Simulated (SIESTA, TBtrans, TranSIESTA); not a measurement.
# Transport through 4 layers of CaO(001) between Ta(100) leads (relaxed at zero bias, lead layers held), part 3 of 4

Aim: how much does the transmission of 4 layers of CaO(001) between Ta(100) leads (relaxed at zero bias, lead layers held) hang on the level of theory, and what does each level cost? The current runs along the third cell vector; the first and last atoms are layers of the leads.

SIESTA 5.4.2, TranSIESTA 5.4.2 and TBtrans 5.4.2; PBE, numerical atomic orbitals (DZP), PseudoDojo norm-conserving files converted to PSML; other levels are named step by step (the session's first sound run).

So far. Step 3 (The electrode): SIESTA lists orbital radii in bohr. The longest on the lead's atoms, 6.78 bohr, is 3.59 Å, so two such orbitals overlap up to 7.17 Å; the nearest atoms of layers two apart are 8.63 Å apart. The projectors of the pseudopotentials let the Hamiltonian reach a little farther than the overlap. Step 4 (Self-consistent junction, 0 V): The open region is not held to a fixed charge; it ends 0.0092 electron over neutrality, which is small.

**5. T(E) at 0 V**

This step: PBE, numerical atomic orbitals (DZP), PseudoDojo norm-conserving files converted to PSML; open system by non-equilibrium Green functions (TBtrans 5.4.2).

T(E) comes from the Green function of the saved Hamiltonian with both leads attached, energy by energy.

The input, TBT.fdf:

```
TS.Voltage 0 eV
%block TBT.k
  16 0 0 0.0
  0 16 0 0.0
  0 0 1 0.0
%endblock TBT.k
%block TBT.Contour.line
  from -0.62 eV to 0.62 eV
  delta 0.04 eV
  method mid-rule
%endblock TBT.Contour.line
TBT.T.Bulk true
TBT.DOS.Gf true
TBT.T.Eig 0
TBT.Elecs.Eta 0.0001 eV
%include DEV.fdf
```

The run is started by

```sh
> OMP_NUM_THREADS=1 mpirun -n 4 tbtrans TBT.fdf > dzp.tbt0.out
```

Output:

```text
[set-up: chosen lines alone; mixer, timer, moment and ruler lines and repeats of a warning are left out throughout]
                           *  WELCOME TO TBtrans  *
reinit: Reading from file TBT.fdf
reinit: System Label: DEV
tbt: Number of transport k-points = 130
tbt: Electronic temperature (reference)             =  300.0000 K
tbt: No applied bias
tbt:           >> Electrodes <<
tbt: >> Left
tbt:   Chemical shift                               =    0.000000 eV
tbt:   Electronic temperature                       =  300.000000 K
tbt:   Electrode self-energy imaginary Eta          =  0.1000E-03 eV
tbt: >> Right
tbt:   Chemical shift                               =    0.000000 eV
tbt:   Electronic temperature                       =  300.000000 K
tbt:   Electrode self-energy imaginary Eta          =  0.1000E-03 eV
ts:              >> TBtrans contour <<
 Left principal cell is perfect!
 Right principal cell is perfect!
Region (12): [A]-device
  [ 5 -- 16 ]
  [ 1 -- 4 ]
  [ 17 -- 20 ]
  [ 12 -- 16 ]
Region (3): [TRI] device region
tbt: [memory] sum of electrode and sparse: 10.171 MB
tbt: Estimated file size of DEV.TBT.nc: 4.913 MB
[...]
Currents (ensure entire Fermi function window):
Left -> Right, V [V] / I [A]:  0.00000     V /  0.00000     A
Left -> Right, V [V] / P [W]:  0.00000     V /  0.00000     W
```

It took 59 s on 4 MPI ranks of Arm Neoverse V1, shared host; peak memory 0.2 GiB.

This step gave:

| Item | Value |
| --- | --- |
| transmission at the Fermi level | 1.60e-4 |
| open channels of the lead | 2.557 |
| conductance | 1.00e-4 G₀ |
| conductance per area | 7.03e10 S/m² |

One spin. Transmission against energy, zero at the Fermi level:

energy (eV), log10 transmission and a bar from the least value:
```
   -0.600       -4.1 ######
   -0.560       -4.6 
   -0.480       -4.0 ######
   -0.440       -4.5 
   -0.360       -4.2 ####
   -0.320       -3.5 ############
   -0.240       -3.8 #########
   -0.200       -4.3 ####
   -0.160       -4.3 ###
   -0.080       -4.3 ###
   -0.040       -4.2 ####
    0.000       -3.8 #########
    0.040       -4.1 ######
    0.080       -4.1 ######
    0.160       -4.0 #######
    0.200       -3.9 ########
    0.240       -3.8 ########
    0.320       -3.4 #############
    0.360       -3.7 ##########
    0.440       -2.8 ####################
    0.480       -2.6 ######################
    0.560       -2.2 ############################
    0.600       -1.9 ##############################
```

At the mean Fermi level; k in fractions of b1, b2. Transmission by k, the first 40 of 130 rows:

```
     k1      k2    weight         t
-0.4375       0  0.007812   4.25e-7
 -0.375       0  0.007812   1.04e-5
-0.3125       0  0.007812   3.65e-5
  -0.25       0  0.007812   1.64e-5
-0.1875       0  0.007812  0.001079
 -0.125       0  0.007812   4.88e-4
-0.0625       0  0.007812   5.09e-6
      0       0  0.003906  2.24e-13
    0.5       0  0.003906  6.26e-10
-0.4375  0.0625  0.007812   1.99e-6
 -0.375  0.0625  0.007812   1.09e-5
-0.3125  0.0625  0.007812   3.96e-5
  -0.25  0.0625  0.007812   6.56e-6
-0.1875  0.0625  0.007812   1.73e-4
 -0.125  0.0625  0.007812  0.003631
-0.0625  0.0625  0.007812  3.96e-10
      0  0.0625  0.007812   5.09e-6
 0.0625  0.0625  0.007812  3.96e-10
  0.125  0.0625  0.007812  0.003631
 0.1875  0.0625  0.007812   1.73e-4
   0.25  0.0625  0.007812   6.56e-6
 0.3125  0.0625  0.007812   3.96e-5
  0.375  0.0625  0.007812   1.09e-5
 0.4375  0.0625  0.007812   1.99e-6
    0.5  0.0625  0.007812   1.85e-6
-0.4375   0.125  0.007812   1.44e-5
 -0.375   0.125  0.007812   8.29e-6
-0.3125   0.125  0.007812   1.21e-7
  -0.25   0.125  0.007812   8.13e-7
-0.1875   0.125  0.007812   5.54e-5
 -0.125   0.125  0.007812   2.54e-4
-0.0625   0.125  0.007812  0.003631
      0   0.125  0.007812   4.88e-4
 0.0625   0.125  0.007812  0.003631
  0.125   0.125  0.007812   2.54e-4
 0.1875   0.125  0.007812   5.54e-5
   0.25   0.125  0.007812   8.13e-7
 0.3125   0.125  0.007812   1.21e-7
  0.375   0.125  0.007812   8.29e-6
 0.4375   0.125  0.007812   1.44e-5
```

Mulliken DOS an atom, one spin over height of the atomic layer and energy from the Fermi level.

log10 of the mean of each cell in states/eV. Values, 12 rows by 8 columns:
```
-0.7 -0.2 -1.7 -1.9 -1.9 -1.7 -0.2 -0.7
-0.7 -0.2 -1.7 -2.3 -2.3 -1.7 -0.2 -0.7
 0.0  1.1 -0.5 -1.9 -2.0 -0.6  1.0 -0.1
-0.3  0.6 -1.0 -2.3 -2.4 -1.0  0.6 -0.3
-0.6 -0.4 -1.8 -3.0 -3.0 -1.8 -0.4 -0.6
-0.5 -0.4 -1.7 -3.0 -3.0 -1.7 -0.4 -0.5
-0.4 -0.4 -1.6 -2.9 -2.9 -1.6 -0.4 -0.4
-0.3 -0.3 -1.6 -2.9 -2.9 -1.6 -0.3 -0.3
-0.2 -0.2 -1.5 -2.8 -2.8 -1.5 -0.2 -0.2
-0.3 -0.2 -1.5 -2.7 -2.7 -1.5 -0.2 -0.3
-0.3 -0.3 -1.6 -2.8 -2.8 -1.6 -0.3 -0.3
-0.3 -0.3 -1.6 -2.9 -2.9 -1.6 -0.3 -0.3
```
Columns: height of the atomic layer (Å) from 7.49 to 22.5 (not evenly spaced); rows upwards: energy from the Fermi level (eV) from -0.6 to 0.6.

One spin. Open channels of the lead against energy, zero at the Fermi level:

```
energy (eV)  open channels of the lead
     -0.600                       2.28
     -0.560                       2.34
     -0.520                       2.38
     -0.480                       2.57
     -0.440                       2.63
     -0.400                       2.73
     -0.360                       2.85
     -0.320                       3.10
     -0.280                       3.20
     -0.240                       3.01
     -0.200                       2.88
     -0.160                       2.81
     -0.120                       2.78
     -0.080                       2.70
     -0.040                       2.57
      0.000                       2.56
      0.040                       2.56
      0.080                       2.40
      0.120                       2.26
      0.160                       2.10
      0.200                       2.04
      0.240                       2.00
      0.280                       1.96
      0.320                       1.95
      0.360                       1.95
      0.400                       1.93
      0.440                       1.78
      0.480                       1.71
      0.520                       1.62
      0.560                       1.46
      0.600                       1.42
```

The conductance is 1.0e-4 G0. That is a thermal mean; T at the Fermi level itself gives 1.6e-4 G0, and T(E) is not smooth near it. One point of the energy grid, at -0.00 eV, carries about 56 % of the thermally weighted sum, so the grid doesn't resolve T(E) there and the value is uncertain. By hand: With G0 = 2e²/h = 77.48 µS, G = 1.0e-4 × 77.48 µS = 0.00775 µS, a resistance of 129 MΩ a cell. Per area that is a resistance of 14.2 Ω µm². The largest transmission lies at k = (-0.12, 0.06), 0.0036.

**6. The junction at zero bias, case periodic cell**

This step: PBE, numerical atomic orbitals (DZP), PseudoDojo norm-conserving files converted to PSML; periodic run of the junction (SIESTA 5.4.2).

Changed here: periodic cell. A periodic run needs no contour and no self-energies in its cycle; at zero bias it agrees with the open one where the leads screen well.

The input, DEV.fdf:

```
SystemLabel DEV
NumberOfAtoms 20
NumberOfSpecies 3
%block ChemicalSpeciesLabel
  1 73 Ta
  2 8 O
  3 20 Ca
%endblock ChemicalSpeciesLabel
LatticeConstant 1.0 Ang
%block LatticeVectors
  3.320000 0.000000 0.000000
  0.000000 3.320000 0.000000
  0.000000 0.000000 29.980000
%endblock LatticeVectors
AtomicCoordinatesFormat Ang
%block AtomicCoordinatesAndAtomicSpecies
  0.000000 0.000000 0.830000 1
  1.660000 1.660000 2.490000 1
  0.000000 0.000000 4.150000 1
  1.660000 1.660000 5.810000 1
  0.000000 -0.000000 7.489552 1
  1.660000 1.660000 8.880706 1
  1.660000 1.660000 11.224863 2
  -0.000000 -0.000000 11.172694 3
  -0.000000 -0.000000 13.724969 2
  1.660000 1.660000 13.729278 3
  1.660000 1.660000 16.254879 2
  0.000000 -0.000000 16.250936 3
  -0.000000 -0.000000 18.754915 2
  1.660000 1.660000 18.807401 3
  -0.000000 -0.000000 21.099097 1
  1.660000 1.660000 22.490498 1
  0.000000 0.000000 24.170000 1
  1.660000 1.660000 25.830000 1
  0.000000 0.000000 27.490000 1
  1.660000 1.660000 29.150000 1
%endblock AtomicCoordinatesAndAtomicSpecies
XC.Functional GGA
XC.Authors PBE
PAO.BasisSize DZP
PAO.EnergyShift 0.01 Ry
PAO.SplitNorm 0.15
Mesh.Cutoff 300 Ry
ElectronicTemperature 300 K
Spin non-polarized
MaxSCFIterations 200
SCF.MustConverge true
SCF.DM.Tolerance 0.0001
SCF.H.Tolerance 0.001 eV
SCF.Mixer.Method Pulay
SCF.Mixer.Weight 0.05
SCF.Mixer.History 10
WriteMullikenPop 1
%block kgrid.MonkhorstPack
  8 0 0 0.0
  0 8 0 0.0
  0 0 2 0.0
%endblock kgrid.MonkhorstPack
%block TS.Elecs
  Left
  Right
%endblock TS.Elecs
%block TS.Elec.Left
  HS ELEC.TSHS
  DM-init bulk
  chemical-potential Left
  semi-inf-direction -A3
  electrode-position 1
  bulk true
  Eta 0.0001 eV
  Out-of-core true
  tbt.Out-of-core false
%endblock TS.Elec.Left
%block TS.Elec.Right
  HS ELEC.TSHS
  DM-init bulk
  chemical-potential Right
  semi-inf-direction +A3
  electrode-position end -1
  bulk true
  Eta 0.0001 eV
  Out-of-core true
  tbt.Out-of-core false
%endblock TS.Elec.Right
%block TS.ChemPots
  Left
  Right
%endblock TS.ChemPots
%block TS.ChemPot.Left
  mu V/2
  contour.eq
    begin
      C-Left
      T-Left
    end
%endblock TS.ChemPot.Left
%block TS.Contour.C-Left
  part circle
  from -90.0 eV + V/2 to -10 kT + V/2
  points 40
  method g-legendre
%endblock TS.Contour.C-Left
%block TS.Contour.T-Left
  part tail
  from prev to inf
  points 10
  method g-fermi
%endblock TS.Contour.T-Left
%block TS.ChemPot.Right
  mu -V/2
  contour.eq
    begin
      C-Right
      T-Right
    end
%endblock TS.ChemPot.Right
%block TS.Contour.C-Right
  part circle
  from -90.0 eV - V/2 to -10 kT - V/2
  points 40
  method g-legendre
%endblock TS.Contour.C-Right
%block TS.Contour.T-Right
  part tail
  from prev to inf
  points 10
  method g-fermi
%endblock TS.Contour.T-Right
TS.Elecs.Neglect.Principal true
TS.Contours.Eq.Pole 2.5 eV
%block TS.Contours.nEq
  neq
%endblock TS.Contours.nEq
%block TS.Contour.nEq.neq
  part line
  from -|V|/2 - 5 kT to |V|/2 + 5 kT
  delta 0.02 eV
  method mid-rule
%endblock TS.Contour.nEq.neq
Diag.ParallelOverK true
SaveElectrostaticPotential true
DM.UseSaveDM true
SolutionMethod diagon
TS.HS.Save true
```

The run is started by

```sh
> OMP_NUM_THREADS=1 mpirun -n 4 siesta DEV.fdf > periodic.scf0.out
```

Output:

```text
[...]
initatomlists: Number of atoms, orbitals, and projectors:     20   316   508
siesta: k-grid: Number of k-points = 77
Attempting to read DM from file... Failed...
InitMesh: MESH = 36 x 36 x 320 = 414720
[...]
iscf     Eharris(eV)        E_KS(eV)     FreeEng(eV)     dDmax    Ef(eV) dHmax(eV)
[...]
scf:   24   -27265.204627   -27265.204626   -27265.234252  0.000097 -3.656813  0.002244
   scf:   25   -27265.204627   -27265.204627   -27265.234253  0.000062 -3.656869  0.001815
   scf:   26   -27265.204629   -27265.204628   -27265.234254  0.000138 -3.656834  0.001654
   scf:   27   -27265.204629   -27265.204628   -27265.234254  0.000045 -3.656863  0.000776
[...]
SCF Convergence by DM+H criterion
max |DM_out - DM_in|         :     0.0000454044
max |H_out - H_in|      (eV) :     0.0007760110
SCF cycle converged after 27 iterations
siesta:         Total =  -27265.204628
siesta:         Fermi =      -3.656863
Job completed
```

Run time: 1.8 min. Hardware: 4 MPI ranks; peak memory 1.1 GiB.

Counted from each run's Fermi level, the end layer's on-site energies lie 0.037 eV from those of the bulk electrode, a small step on average.

**7. T(E) at 0 V, case periodic cell**

This step: PBE, numerical atomic orbitals (DZP), PseudoDojo norm-conserving files converted to PSML; Hamiltonian of the periodic cell between leads' self-energies (TBtrans 5.4.2).

Changes to TBT.fdf since step 5:

```diff
@@ -1,2 +1,3 @@
 TS.Voltage 0 eV
+TBT.HS DEV.TSHS
 %block TBT.k
```

The run is started by

```sh
> OMP_NUM_THREADS=1 mpirun -n 4 tbtrans TBT.fdf > periodic.tbt0.out
```

Output:

```text
[set-up: chosen lines alone; mixer, timer, moment and ruler lines and repeats of a warning are left out throughout]
                           *  WELCOME TO TBtrans  *
reinit: Reading from file TBT.fdf
reinit: System Label: DEV
tbt: Number of transport k-points = 130
tbt: Electronic temperature (reference)             =  300.0000 K
tbt: No applied bias
tbt:           >> Electrodes <<
tbt: >> Left
tbt:   Chemical shift                               =    0.000000 eV
tbt:   Electronic temperature                       =  300.000000 K
[...]
tbt:   Chemical shift                               =    0.000000 eV
tbt:   Electronic temperature                       =  300.000000 K
tbt:   Electrode self-energy imaginary Eta          =  0.1000E-03 eV
ts:              >> TBtrans contour <<
 Left principal cell is perfect!
 Right principal cell is perfect!
Region (12): [A]-device
  [ 5 -- 16 ]
  [ 1 -- 4 ]
  [ 17 -- 20 ]
  [ 12 -- 16 ]
Region (3): [TRI] device region
tbt: [memory] sum of electrode and sparse: 10.171 MB
tbt: Estimated file size of DEV.TBT.nc: 4.913 MB
[...]
Currents (ensure entire Fermi function window):
Left -> Right, V [V] / I [A]:  0.00000     V /  0.00000     A
Left -> Right, V [V] / P [W]:  0.00000     V /  0.00000     W
```

The job ended after 61 s (4 MPI ranks; peak memory 0.21 GiB).

One spin. Transmission against energy, zero at the Fermi level:

energy (eV), log10 transmission and a bar from the least value:
```
   -0.600       -4.5 #
   -0.560       -4.5 
   -0.520       -2.8 ######################
   -0.480       -4.5 
   -0.440       -4.5 
   -0.400       -4.4 #
   -0.360       -4.1 #####
   -0.320       -3.6 ###########
   -0.280       -4.3 ####
   -0.240       -4.3 ###
   -0.200       -4.4 ##
   -0.160       -4.4 ##
   -0.120       -4.4 ##
   -0.080       -4.3 ###
   -0.040       -4.2 ####
    0.000       -3.9 ########
    0.040       -4.1 ######
    0.080       -4.1 ######
    0.120       -4.0 #######
    0.160       -3.9 #######
    0.200       -3.9 ########
    0.240       -3.8 #########
    0.280       -3.6 ############
    0.320       -3.8 #########
    0.360       -3.7 ###########
    0.400       -3.0 ###################
    0.440       -3.1 #################
    0.480       -2.5 #########################
    0.520       -2.3 ############################
    0.560       -2.3 ###########################
    0.600       -2.1 ##############################
```

The conductance is 9.1e-5 G0, 8.9 % under that of the case PBE, DZP. That is a thermal mean; T at the Fermi level itself gives 1.4e-4 G0, and T(E) is not smooth near it. Per area that is a resistance of 15.6 Ω µm².

**8. The junction at zero bias, case basis SZP, periodic cell**

This step: PBE, numerical atomic orbitals (SZP), PseudoDojo norm-conserving files converted to PSML; periodic run of the junction (SIESTA 5.4.2).

Changed here: basis SZP, periodic cell. A smaller basis is cheaper as a rule and a larger one more complete; the conductance shows what that is worth. The electrode was run again at this level first.

Changes to DEV.fdf since step 6:

```diff
@@ -39,3 +39,3 @@
 XC.Authors PBE
-PAO.BasisSize DZP
+PAO.BasisSize SZP
 PAO.EnergyShift 0.01 Ry
```

The run is started by

```sh
> OMP_NUM_THREADS=1 mpirun -n 4 siesta DEV.fdf > szp.scf0.out
```

Output:

```text
[...]
initatomlists: Number of atoms, orbitals, and projectors:     20   224   508
siesta: k-grid: Number of k-points = 77
Attempting to read DM from file... Failed...
InitMesh: MESH = 36 x 36 x 320 = 414720
[...]
iscf     Eharris(eV)        E_KS(eV)     FreeEng(eV)     dDmax    Ef(eV) dHmax(eV)
[...]
scf:   25   -27258.847129   -27258.847128   -27258.876765  0.000058 -3.357486  0.003317
   scf:   26   -27258.847138   -27258.847133   -27258.876769  0.000127 -3.357559  0.002045
   scf:   27   -27258.847141   -27258.847137   -27258.876771  0.000138 -3.357612  0.001555
   scf:   28   -27258.847139   -27258.847138   -27258.876771  0.000034 -3.357557  0.000851
[...]
SCF Convergence by DM+H criterion
max |DM_out - DM_in|         :     0.0000341654
max |H_out - H_in|      (eV) :     0.0008508881
SCF cycle converged after 28 iterations
siesta:         Total =  -27258.847138
siesta:         Fermi =      -3.357557
Job completed
```

Wall time 57 s (4 MPI ranks); peak memory 0.97 GiB.

Counted from each run's Fermi level, the end layer's on-site energies lie 0.041 eV from those of the bulk electrode, a small step on average. The largest force on an atom between the electrode layers is 0.55 eV/Å.

**9. Transmission at zero bias, case basis SZP, periodic cell**

This step: PBE, numerical atomic orbitals (SZP), PseudoDojo norm-conserving files converted to PSML; Hamiltonian of the periodic cell between leads' self-energies (TBtrans 5.4.2).

TBT.fdf is that of step 7.

The run is started by

```sh
> OMP_NUM_THREADS=1 mpirun -n 4 tbtrans TBT.fdf > szp.tbt0.out
```

Output:

```text
[set-up: chosen lines alone; mixer, timer, moment and ruler lines and repeats of a warning are left out throughout]
                           *  WELCOME TO TBtrans  *
reinit: Reading from file TBT.fdf
reinit: System Label: DEV
tbt: Number of transport k-points = 130
tbt: Electronic temperature (reference)             =  300.0000 K
tbt: No applied bias
tbt:           >> Electrodes <<
tbt: >> Left
tbt:   Chemical shift                               =    0.000000 eV
tbt:   Electronic temperature                       =  300.000000 K
[...]
tbt:   Chemical shift                               =    0.000000 eV
tbt:   Electronic temperature                       =  300.000000 K
tbt:   Electrode self-energy imaginary Eta          =  0.1000E-03 eV
ts:              >> TBtrans contour <<
 Left principal cell is perfect!
 Right principal cell is perfect!
Region (12): [A]-device
  [ 5 -- 16 ]
  [ 1 -- 4 ]
  [ 17 -- 20 ]
  [ 12 -- 16 ]
Region (3): [TRI] device region
tbt: [memory] sum of electrode and sparse: 5.175 MB
tbt: Estimated file size of DEV.TBT.nc: 3.498 MB
[...]
Currents (ensure entire Fermi function window):
Left -> Right, V [V] / I [A]:  0.00000     V /  0.00000     A
Left -> Right, V [V] / P [W]:  0.00000     V /  0.00000     W
```

Run time: 23 s. Hardware: 4 MPI ranks; peak memory 0.21 GiB.

One spin. Transmission against energy, zero at the Fermi level:

energy (eV), log10 transmission and a bar from the least value:
```
   -0.600       -4.5 #
   -0.560       -4.6 
   -0.520       -3.5 ###########
   -0.480       -4.4 ##
   -0.440       -4.2 ####
   -0.400       -4.4 ##
   -0.360       -4.2 ####
   -0.320       -3.5 ###########
   -0.280       -4.1 #####
   -0.240       -4.2 ####
   -0.200       -4.2 ####
   -0.160       -4.2 ####
   -0.120       -4.1 #####
   -0.080       -4.1 #####
   -0.040       -4.0 ######
    0.000       -3.3 #############
    0.040       -3.7 #########
    0.080       -3.6 ##########
    0.120       -3.5 ###########
    0.160       -3.4 ############
    0.200       -3.3 #############
    0.240       -1.7 #############################
    0.280       -2.7 ###################
    0.320       -2.8 ##################
    0.360       -2.1 #########################
    0.400       -1.6 ##############################
    0.440       -2.4 ######################
    0.480       -2.6 ####################
    0.520       -2.6 ####################
    0.560       -2.7 ###################
    0.600       -2.8 ##################
```

The conductance is 2.7e-4 G0, 2.7 times that of the case PBE, DZP. That is a thermal mean; T at the Fermi level itself gives 5.1e-4 G0, and T(E) is not smooth near it. One point of the energy grid, at -0.00 eV, carries about 64 % of the thermally weighted sum, so the grid doesn't resolve T(E) there and the value is uncertain. Per area that is a resistance of 5.34 Ω µm².

(Continued in part 4 of 4.)

[Logs are printed without paths, hosts, clocks, repeated set-up lines and the standing remarks that a program may print on its own settings, such as how far it seeks lower states.]

[Hosts, paths, dates, database ids (printed as entryN), source tags and the programs' standing remarks are cut or masked in the printed files.]

[The hand estimate by Mott's formula is printed only where it lies within 25 % of the full integral.]
